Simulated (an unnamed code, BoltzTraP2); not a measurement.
**Cs3TeCl (invented, antiperovskite type): deformation potentials from strained cells**

Wanted: volume and shear deformation potentials of Cs3TeCl (invented, antiperovskite type), with elastic constants from the same runs. The cell was relaxed beforehand at this level; its volume lies 21.7 % under that of the starting entry.

Method: DFT PBEsol, scalar-relativistic, plane waves, PAW, in the unnamed code.

## 1. The structure

The structure is cubic, space group Pm-3m (No. 221). The conventional cell has a = 7.161 Å, b = 7.161 Å, c = 7.161 Å, α = 90.00°, β = 90.00°, γ = 90.00°. Nearest to Te lie 6 Cs at 3.58 Å. Nearest to Cs lie 2 Te at 3.58 Å. Farther neighbours and most contacts between anions are not listed.

Coordinates:

```cif
data_structure
_symmetry_space_group_name_H-M 'P 1'
_symmetry_Int_Tables_number 1
_cell_length_a 7.1606
_cell_length_b 7.1606
_cell_length_c 7.1606
_cell_angle_alpha 90.000
_cell_angle_beta 90.000
_cell_angle_gamma 90.000
_cell_volume 367.15
loop_
_atom_site_label
_atom_site_type_symbol
_atom_site_fract_x
_atom_site_fract_y
_atom_site_fract_z
_atom_site_occupancy
Cl1 Cl 0.00000 0.00000 0.00000 1
Te2 Te 0.50000 0.50000 0.50000 1
Cs3 Cs 0.50000 0.50000 0.00000 1
Cs4 Cs 0.50000 0.00000 0.50000 1
Cs5 Cs 0.00000 0.50000 0.50000 1
```

## 2. Tight relaxation

The runs that follow take small differences, which need a base closer to rest than an ordinary relaxation gives.

Contents of input.yaml:

```yaml
crystal:
  lattice:
    - [7.1605852247, 0.0, 0.0]
    - [0.0, 7.1605852247, 0.0]
    - [0.0, 0.0, 7.1605852247]
  atoms:
    - { symbol: Cl, position: [0.0, 0.0, 0.0] }
    - { symbol: Te, position: [0.5, 0.5, 0.5] }
    - { symbol: Cs, position: [0.5, 0.5, 0.0] }
    - { symbol: Cs, position: [0.5, 0.0, 0.5] }
    - { symbol: Cs, position: [0.0, 0.5, 0.5] }
kpoints:
  mp_grid: { grid: [4, 4, 4] }
hamiltonian:
  xc: pbesol
scf:
  occupations: { method: fixed }
output:
  forces: true
  stress: true
  eigenvalues: true
relax:
  adjacent_minimum: "off"
  f_tol: 0.001
  max_steps: 60
  cell: { stress_tol: 0.01 }
```

The run is started by

```
$ dft run input.yaml --threads 4 --pin off --max-ram 9216MiB --backend cpu --events-out ev --progress --plain --runs-dir out
```

Numbers of over 12 decimals in the logs are rounded to 6 here.

The program printed:

```text
Engine: dft, x86_64-unknown-linux-gnu
Pseudopotentials: kind: paw
Pseudopotential: Cl, paw, valence charge 7, recommended cutoff 420 eV (normal), Cl.paw
Pseudopotential: Te, paw, valence charge 16, recommended cutoff 420 eV (normal), Te.paw
Pseudopotential: Cs, paw, valence charge 9, recommended cutoff 420 eV (normal), Cs.paw
Functional definition: PBEsol
  exchange = pbesol_x
[...]
F+E_penalty+E_count = -24725.07186684 eV   max|allowed force component| = 8.428e-30 eV/Å   (the final SCF, on the basis selected at the relaxed cell)
  cell:  # Å, volume = 366.0376 Å³
    - [7.153335, 0, 0]
    - [0, 7.153335, 0.0]
    - [0, 0, 7.153335]
  atoms:
    - { symbol: Cl, position: [0, 0, 0] }
    - { symbol: Te, position: [0.5, 0.5, 0.5] }
    - { symbol: Cs, position: [0.5, 0.5, 0] }
    - { symbol: Cs, position: [0.5, 0, 0.5] }
    - { symbol: Cs, position: [0, 0.5, 0.5] }
[key lines of the parts left out:]
SCF converged after 5 iterations
Free energy (F): -24725.071867 eV
Fermi energy:    1.617583 eV
P = ⅓ Tr σ = 0.0003 GPa (0.003 kbar)
```

It took 5.6 s on 4 threads of Intel Xeon Platinum 8559C (Emerald Rapids), shared host; peak memory 0.78 GiB.

Step by step:

| step | energy less that of the first step (eV) | largest force component (eV/Å) | pressure (GPa) | volume (Å³) |
| --- | --- | --- | --- | --- |
| 1 | 0.0000 | 0.0000 | -0.02 | 367.15 |
| 2 | 0.0000 | 0.0000 | -0.02 | 366.90 |
| 3 | -0.0001 | 0.0000 | 0.00 | 366.04 |
| 4* | -0.0001 | 0.0000 | 0.00 | 366.04 |

Relaxation steps marked * repeat the geometry before them on a plane-wave basis chosen anew for their cell, so energy and pressure can jump there.

Forces are held to the 48 operations that the run works with; a distortion that breaks them can't arise in this run.

| conventional cell, symmetrised | before | after | change |
| --- | --- | --- | --- |
| a (Å) | 7.161 | 7.153 | -0.1 % |
| b (Å) | 7.161 | 7.153 | -0.1 % |
| c (Å) | 7.161 | 7.153 | -0.1 % |
| volume (Å³/atom) | 73.43 | 73.21 | -0.3 % |

Final coordinates:

```cif
data_structure
_symmetry_space_group_name_H-M 'P 1'
_symmetry_Int_Tables_number 1
_cell_length_a 7.1533
_cell_length_b 7.1533
_cell_length_c 7.1533
_cell_angle_alpha 90.000
_cell_angle_beta 90.000
_cell_angle_gamma 90.000
_cell_volume 366.04
loop_
_atom_site_label
_atom_site_type_symbol
_atom_site_fract_x
_atom_site_fract_y
_atom_site_fract_z
_atom_site_occupancy
Cl1 Cl 0.00000 0.00000 0.00000 1
Te2 Te 0.50000 0.50000 0.50000 1
Cs3 Cs 0.50000 0.50000 0.00000 1
Cs4 Cs 0.50000 0.00000 0.50000 1
Cs5 Cs 0.00000 0.50000 0.50000 1
```

This step gave:

```
free energy                         : -24725.0719 eV
pressure                            : 3.27e-4 GPa
energy per atom                     : -4945.0144 eV
volume per atom                     : 73.21 Å³
VBM k                               : 0, 0, 0
CBM k                               : 0, 0, 0
gap on the ground-state mesh        : 1.471 eV
direct gap on the ground-state mesh : 1.471 eV
```

## 3. Effective masses

The curvature is taken from levels at small steps around each extremum, in 13 directions and at two step lengths.

Contents of input.yaml:

```yaml
crystal:
  lattice:
    - [7.1533347139, 0.0, 0.0]
    - [0.0, 7.1533347139, 0.0]
    - [0.0, 0.0, 7.1533347139]
  atoms:
    - { symbol: Cl, position: [0.0, 0.0, 0.0] }
    - { symbol: Te, position: [0.5, 0.5, 0.5] }
    - { symbol: Cs, position: [0.5, 0.5, 0.0] }
    - { symbol: Cs, position: [0.5, 0.0, 0.5] }
    - { symbol: Cs, position: [0.0, 0.5, 0.5] }
kpoints:
  mp_grid: { grid: [4, 4, 4] }
hamiltonian:
  xc: pbesol
scf:
  occupations: { method: gaussian, width: 0.01 }
  n_extra_bands: 11
output:
  eigenvalues: true
  eigenstates:
    kpoints:
      - [0.0, 0.0, 0.0]
      - [0.009107909, 0.0, 0.0]
      - [0.0, 0.009107909, 0.0]
      - [0.0, 0.0, 0.009107909]
      - [0.006440264, 0.006440264, 0.0]
      - [0.006440264, -0.006440264, 0.0]
      - [0.006440264, 0.0, 0.006440264]
      - [0.006440264, 0.0, -0.006440264]
      [... 98 more points cut here ...]
checkpoint:
  read: start.run
  write: ck
  compress: false
  write_wavefunctions: false
  write_every: 100000
```

The program printed:

```text
Warning: checkpoint.read: basis.xc_grid differs: saved 2, current 1 (points along each axis for each point of the dense box; where the key is left out runs that use forces, runs that use the stress, dielectric runs by a finite field, finite-displacement phonons, runs of phonons.displacement_patterns under a GGA or a meta-GGA, phonons by method: dfpt, dielectric runs by the response, runs on support functions, runs on [...]
[...]
--- Band table (eV; the first three rows and the last of 10) ---
  k-point 0: bands = [... 21 lower, 0.2454, 1.6176, 1.6176, 1.6176, 3.0887, 4.6069, 4.6069, 4.6143, ... 7 higher]
  k-point 1: bands = [... 21 lower, 0.2419, 1.1141, 1.5682, 1.5682, 3.4222, 4.6229, 4.6847, 4.8685, ... 7 higher]
  k-point 2: bands = [... 21 lower, 0.2384, 0.6991, 1.5223, 1.5223, 4.0597, 4.2115, 4.7693, 5.1900, ... 7 higher]
  k-point 9: bands = [... 21 lower, 0.2284, 0.5454, 0.5454, 0.5454, 4.7044, 5.1522, 5.1522, 5.1522, ... 7 higher]
[key lines of the parts left out:]
SCF converged after 3 iterations
Free energy (F): -24725.071994 eV
Fermi energy:    2.353159 eV
```

The job ended after 8 s (4 threads; peak memory 1.1 GiB; 31 s of CPU time).

This step gave:

| Property | Result |
| --- | --- |
| free energy | -24725.0720 eV |
| gap | 1.471 eV |
| least direct gap at the extrema | 1.471 eV |

Principal masses from central differences at 0.008 and 0.03 1/Å; none where several bands meet, where no mass tensor could be fitted or where the gap at the point is too small for a parabola. Band extrema:

```csv
band,point,k1,k2,k3,valleys in the zone,degeneracy,E - E_VBM (eV),direct gap there (eV),m1 (m_e),m2 (m_e),m3 (m_e),DOS mass of one valley (m_e),conductivity mass (m_e),non-parabolicity (1/eV)
conduction,Γ,0,0,0,1,1,1.471,1.471,0.454,0.454,0.454,0.454,0.454,-
valence,Γ,0,0,0,1,3,0,1.471,-,-,-,-,-,-
```

The refined gap is 1.471 eV, within a few meV of the value on the ground-state mesh. The valence top is threefold here, which spin–orbit coupling would split.

## 4. Strained cell: uniform, +0.5 %

Uniform scaling of the cell gives the volume potentials and the stiffness against it.

The cell differs from the one that the last finished run ended in (a 7.153 → 7.189 Å, b 7.153 → 7.189 Å, c 7.153 → 7.189 Å).

Contents of input.yaml:

```yaml
crystal:
  lattice:
    - [7.1891013875, 0.0, 0.0]
    - [0.0, 7.1891013875, 0.0]
    - [0.0, 0.0, 7.1891013875]
  atoms:
    - { symbol: Cl, position: [0.0, 0.0, 0.0] }
    - { symbol: Te, position: [0.5, 0.5, 0.5] }
    - { symbol: Cs, position: [0.5, 0.5, 0.0] }
    - { symbol: Cs, position: [0.5, 0.0, 0.5] }
    - { symbol: Cs, position: [0.0, 0.5, 0.5] }
kpoints:
  mp_grid: { grid: [4, 4, 4] }
hamiltonian:
  xc: pbesol
scf:
  occupations: { method: gaussian, width: 0.01 }
  n_extra_bands: 9
output:
  forces: true
  stress: true
  eigenvalues: true
  eigenstates: { kpoints: [[0.0, 0.0, 0.0], [0.0, 0.0, 0.0]] }
  write_potential: true
  volumetric_format: npy
```

The program printed:

```text
[...]
Crystal: 5 atoms, lattice volume = 371.556 Å³
Basis set: ecut = 420 eV, 7153 PW (Γ), exchange–correlation on 100×100×100 points (8 copies of the dense FFT grid, shifted against one another)
Bands: 34, of which v1, the nominal top of the filled ones, is band 25 counted from 1 (24 counted from 0)
Symmetry: 48 space group operations
[...]
k-points: 10 of 64
[...]
k-point 0: bands = [... 21 lower, 0.1957, 1.5258, 1.5258, 1.5258, 3.0109, 4.5293, 4.5293, 4.5471, ... 5 higher]
  k-point 1: bands = [... 21 lower, 0.1925, 1.0382, 1.4785, 1.4785, 3.3403, 4.5405, 4.6166, 4.7942, ... 5 higher]
  k-point 2: bands = [... 21 lower, 0.1892, 0.6362, 1.4343, 1.4343, 3.9671, 4.1281, 4.7000, 5.1072, ... 5 higher]
  k-point 9: bands = [... 21 lower, 0.1791, 0.4888, 0.4888, 0.4888, 4.6328, 5.0617, 5.0617, 5.0617, ... 5 higher]
[key lines of the parts left out:]
SCF converged after 7 iterations
Free energy (F): -24725.070090 eV
Fermi energy:    2.268420 eV
P = ⅓ Tr σ = -0.1018 GPa (-1.018 kbar)
```

It took 2 s on 4 threads; peak memory 0.79 GiB.

From the run's Fermi level; bands 1 to 25 are filled. Levels at the listed points:

```csv
k1,k2,k3,band 23 (eV),band 24 (eV),band 25 (eV),band 26 (eV),band 27 (eV),band 28 (eV)
0,0,0,-0.7426,-0.7426,-0.7426,0.7425,2.261,2.261
0,0,0,-0.7426,-0.7426,-0.7426,0.7425,2.261,2.261
```

The pressure is -0.10 GPa.

The run ends at a pressure of -0.10 GPa.

## 5. Strained cell: uniform, -0.5 %

The opposite sign, so that central differences cancel the even orders.

The cell differs from the one that the last finished run ended in (a 7.189 → 7.118 Å, b 7.189 → 7.118 Å, c 7.189 → 7.118 Å).

input.yaml, as its differences from that of step 4:

```diff
@@ -2,5 +2,5 @@
   lattice:
-    - [7.1891013875, 0.0, 0.0]
-    - [0.0, 7.1891013875, 0.0]
-    - [0.0, 0.0, 7.1891013875]
+    - [7.1175680403, 0.0, 0.0]
+    - [0.0, 7.1175680403, 0.0]
+    - [0.0, 0.0, 7.1175680403]
   atoms:
```

The program printed:

```text
[...]
Crystal: 5 atoms, lattice volume = 360.574 Å³
Basis set: ecut = 420 eV, 7075 PW (Γ), exchange–correlation on 96×96×96 points (8 copies of the dense FFT grid, shifted against one another)
Bands: 34, of which v1, the nominal top of the filled ones, is band 25 counted from 1 (24 counted from 0)
Symmetry: 48 space group operations
[...]
k-points: 10 of 64
[...]
k-point 0: bands = [... 21 lower, 0.2957, 1.7122, 1.7122, 1.7122, 3.1668, 4.6827, 4.6827, 4.6827, ... 5 higher]
  k-point 1: bands = [... 21 lower, 0.2919, 1.1922, 1.6607, 1.6607, 3.5045, 4.7051, 4.7541, 4.9438, ... 5 higher]
  k-point 2: bands = [... 21 lower, 0.2882, 0.7638, 1.6130, 1.6130, 4.1531, 4.2950, 4.8399, 5.2745, ... 5 higher]
  k-point 9: bands = [... 21 lower, 0.2783, 0.6034, 0.6034, 0.6034, 4.7771, 5.2444, 5.2444, 5.2444, ... 5 higher]
[key lines of the parts left out:]
SCF converged after 7 iterations
Free energy (F): -24725.070004 eV
Fermi energy:    2.439550 eV
P = ⅓ Tr σ = 0.1104 GPa (1.104 kbar)
```

It took 1.8 s on 4 threads; peak memory 0.77 GiB.

From the run's Fermi level; bands 1 to 25 are filled. Levels at the listed points:

| k1 | k2 | k3 | band 23 (eV) | band 24 (eV) | band 25 (eV) | band 26 (eV) | band 27 (eV) | band 28 (eV) |
| --- | --- | --- | --- | --- | --- | --- | --- | --- |
| 0 | 0 | 0 | -0.7274 | -0.7274 | -0.7274 | 0.7273 | 2.243 | 2.243 |
| 0 | 0 | 0 | -0.7274 | -0.7274 | -0.7274 | 0.7273 | 2.243 | 2.243 |

The pressure is 0.11 GPa.

The run ends at a pressure of 0.11 GPa.

## 6. Strained cell: along z, +0.5 %

A stretch along z lowers the symmetry: it can split degenerate edges and shift valleys on the z axis against those on x and y.

The cell differs from the one that the last finished run ended in (a 7.118 → 7.153 Å, b 7.118 → 7.153 Å, c 7.118 → 7.189 Å).

input.yaml, as its differences from that of step 5:

```diff
@@ -2,5 +2,5 @@
   lattice:
-    - [7.1175680403, 0.0, 0.0]
-    - [0.0, 7.1175680403, 0.0]
-    - [0.0, 0.0, 7.1175680403]
+    - [7.1533347139, 0.0, 0.0]
+    - [0.0, 7.1533347139, 0.0]
+    - [0.0, 0.0, 7.1891013875]
   atoms:
```

The program printed:

```text
[...]
Crystal: 5 atoms, lattice volume = 367.868 Å³
Basis set: ecut = 420 eV, 7125 PW (Γ), exchange–correlation on 96×96×100 points (8 copies of the dense FFT grid, shifted against one another)
Bands: 34, of which v1, the nominal top of the filled ones, is band 25 counted from 1 (24 counted from 0)
Symmetry: 16 space group operations
[...]
k-points: 18 of 64
[...]
k-point 0: bands = [... 21 lower, 0.2287, 1.5709, 1.5949, 1.5949, 3.0622, 4.5725, 4.5882, 4.5915, ... 5 higher]
  k-point 1: bands = [... 21 lower, 0.2254, 1.0836, 1.5476, 1.5476, 3.3931, 4.5868, 4.6611, 4.8422, ... 5 higher]
  k-point 2: bands = [... 21 lower, 0.2220, 0.6818, 1.5035, 1.5035, 4.0197, 4.1822, 4.7430, 5.1616, ... 5 higher]
  k-point 17: bands = [... 21 lower, 0.2119, 0.5257, 0.5257, 0.5277, 4.6803, 5.1149, 5.1149, 5.1361, ... 5 higher]
[key lines of the parts left out:]
SCF converged after 7 iterations
Free energy (F): -24725.071295 eV
Fermi energy:    2.328581 eV
P = ⅓ Tr σ = -0.0339 GPa (-0.339 kbar)
```

It took 2.8 s on 4 threads; peak memory 0.83 GiB; 10 s of CPU time.

From the run's Fermi level; bands 1 to 25 are filled. Levels at the listed points:

```
k1  k2  k3  band 23 (eV)  band 24 (eV)  band 25 (eV)  band 26 (eV)  band 27 (eV)  band 28 (eV)
 0   0   0       -0.7577       -0.7337       -0.7337        0.7337         2.244          2.26
 0   0   0       -0.7577       -0.7337       -0.7337        0.7337         2.244          2.26
```

At this level the gap is 1.47 eV on the k-mesh of the self-consistent run, which can miss the band edges.

## 7. Strained cell: along z, -0.5 %

The opposite sign, so that central differences cancel the even orders.

The cell differs from the one that the last finished run ended in (c 7.189 → 7.118 Å).

input.yaml, as its differences from that of step 6:

```diff
@@ -4,3 +4,3 @@
     - [0.0, 7.1533347139, 0.0]
-    - [0.0, 0.0, 7.1891013875]
+    - [0.0, 0.0, 7.1175680403]
   atoms:
```

The program printed:

```text
[...]
Crystal: 5 atoms, lattice volume = 364.207 Å³
Basis set: ecut = 420 eV, 7123 PW (Γ), exchange–correlation on 96×96×96 points (8 copies of the dense FFT grid, shifted against one another)
Bands: 34, of which v1, the nominal top of the filled ones, is band 25 counted from 1 (24 counted from 0)
Symmetry: 16 space group operations
[...]
k-points: 18 of 64
[...]
k-point 0: bands = [... 21 lower, 0.2623, 1.6406, 1.6406, 1.6657, 3.1142, 4.6241, 4.6361, 4.6375, ... 5 higher]
  k-point 1: bands = [... 21 lower, 0.2579, 1.1455, 1.5891, 1.5891, 3.4504, 4.6577, 4.7085, 4.8953, ... 5 higher]
  k-point 2: bands = [... 21 lower, 0.2543, 0.7169, 1.5413, 1.5413, 4.0992, 4.2394, 4.7959, 5.2189, ... 5 higher]
  k-point 17: bands = [... 21 lower, 0.2448, 0.5634, 0.5652, 0.5652, 4.7284, 5.1685, 5.1900, 5.1900, ... 5 higher]
[key lines of the parts left out:]
SCF converged after 7 iterations
Free energy (F): -24725.071265 eV
Fermi energy:    2.389972 eV
P = ⅓ Tr σ = 0.0368 GPa (0.368 kbar)
```

It took 2.7 s on 4 threads; peak memory 0.83 GiB.

From the run's Fermi level; bands 1 to 25 are filled. Levels at the listed points:

```
k1  k2  k3  band 23 (eV)  band 24 (eV)  band 25 (eV)  band 26 (eV)  band 27 (eV)  band 28 (eV)
 0   0   0       -0.7493       -0.7493       -0.7242        0.7242         2.234         2.246
 0   0   0       -0.7493       -0.7493       -0.7242        0.7242         2.234         2.246
```

The run ends at a pressure of 0.04 GPa.

## 8. Strained cell: shear along [111], +0.5 %

A shear along [111] gives the trigonal potential and C44.

The cell differs from the one that the last finished run ended in (c 7.118 → 7.154 Å, α 90.0 → 89.4°, β 90.0 → 89.4°, γ 90.0 → 89.4°).

input.yaml, as its differences from that of step 7:

```diff
@@ -2,5 +2,5 @@
   lattice:
-    - [7.1533347139, 0.0, 0.0]
-    - [0.0, 7.1533347139, 0.0]
-    - [0.0, 0.0, 7.1175680403]
+    - [7.1533347139, 0.0357666736, 0.0357666736]
+    - [0.0357666736, 7.1533347139, 0.0357666736]
+    - [0.0357666736, 0.0357666736, 7.1533347139]
   atoms:
```

The program printed:

```text
[...]
Crystal: 5 atoms, lattice volume = 366.010 Å³
Basis set: ecut = 420 eV, 7129 PW (Γ), exchange–correlation on 96×96×96 points (8 copies of the dense FFT grid, shifted against one another)
Bands: 34, of which v1, the nominal top of the filled ones, is band 25 counted from 1 (24 counted from 0)
Symmetry: 12 space group operations
[...]
k-points: 13 of 64
[...]
k-point 0: bands = [... 21 lower, 0.2460, 1.6172, 1.6172, 1.6201, 3.0882, 4.5925, 4.6059, 4.6059, ... 5 higher]
  k-point 1: bands = [... 21 lower, 0.2421, 1.1148, 1.5678, 1.5698, 3.4218, 4.6223, 4.6838, 4.8572, ... 5 higher]
  k-point 2: bands = [... 21 lower, 0.2385, 0.6999, 1.5218, 1.5240, 4.0592, 4.2111, 4.7693, 5.1735, ... 5 higher]
  k-point 12: bands = [... 21 lower, 0.2285, 0.5313, 0.5535, 0.5535, 4.7040, 5.1030, 5.1775, 5.1775, ... 5 higher]
[key lines of the parts left out:]
SCF converged after 7 iterations
Free energy (F): -24725.071530 eV
Fermi energy:    2.354159 eV
P = ⅓ Tr σ = -0.0000 GPa (-0.000 kbar)
```

Elapsed: 2.3 s, on 4 threads; peak memory 0.79 GiB; 8 s of CPU time.

(Part 1 of 2 ends here.)

[Launcher and loader lines and one remark on files are left out of these logs.]

[Logs are printed without paths, hosts, clocks, repeated set-up lines and the standing remarks that a program may print on its own settings, such as how far it seeks lower states.]

[Hosts, paths, dates, database ids (printed as entryN), source tags and the programs' standing remarks are cut or masked in the printed files.]
